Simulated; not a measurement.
Computed results, one entry a study.

### How much does S in Co(0001), 2x2 scatter?

The cell holds 64 atoms: 63 Co and 1 S. Cell: a = 5.011 Å, b = 5.011 Å, c = 32.714 Å, α = 90.0°, β = 90.0°, γ = 120.0°. It derives from Co. Regions: lead, 40 atoms (40 Co); scattering region, 24 atoms (23 Co and 1 S). The structure is stacked along c, and the current runs across the ab planes.

- method: plane-wave DFT, PBE, PAW files, collinear spin; relaxation with the lead's layers held; PAW set soft_1 (and 2 further levels or steps)
- program: unnamed code
- settings of one run: cutoff 420 eV, 5×5×1 k-mesh, Fermi-Dirac occupations, smearing width 0.1 eV, face Co(0001), defect S, site substitutional, lateral cell 2x2, PAW set soft 1, starting moments on Co, summing to 126 μB
- cost: 3 runs, 40 min in all on 4 threads of Intel Xeon Platinum 8488C (Sapphire Rapids), shared host (the runs of this entry)
- notes: The run is spin-polarised, with a total moment of 104.10 μB a cell (absolute 114.37). The program’s warnings: slots ram shed and symmetry narrowed by constraints. One magnetic start was tried, and the two spins conduct in parallel without mixing.
- share of channels that pass, rigid: 0.574
- area resistance, rigid: 0.551 fΩ m²
- resistivity per at.% from the area resistance, times 3/4, rigid: 8.08 µΩ cm
- share of channels that pass, relaxed: 0.564
- area resistance, relaxed: 0.549 fΩ m²
- resistivity per at.% from the area resistance, times 3/4, relaxed: 8.05 µΩ cm

The plane of defects adds 0.55 fΩ m². Scaled to one atomic per cent that is 11 µΩ cm as it stands and 8.1 with the factor 3/4 for isotropic scattering on a spherical Fermi surface; with the reflection in place of the resistance taken as linear in the density it would be 4.5. These are rough estimates of the dilute value, not bounds. One S in each 2x2 cell reflects 44 % of the lead's channels.

[Hosts, paths, dates, database ids (printed as entryN), source tags and the programs' standing remarks are cut or masked in the printed files.]
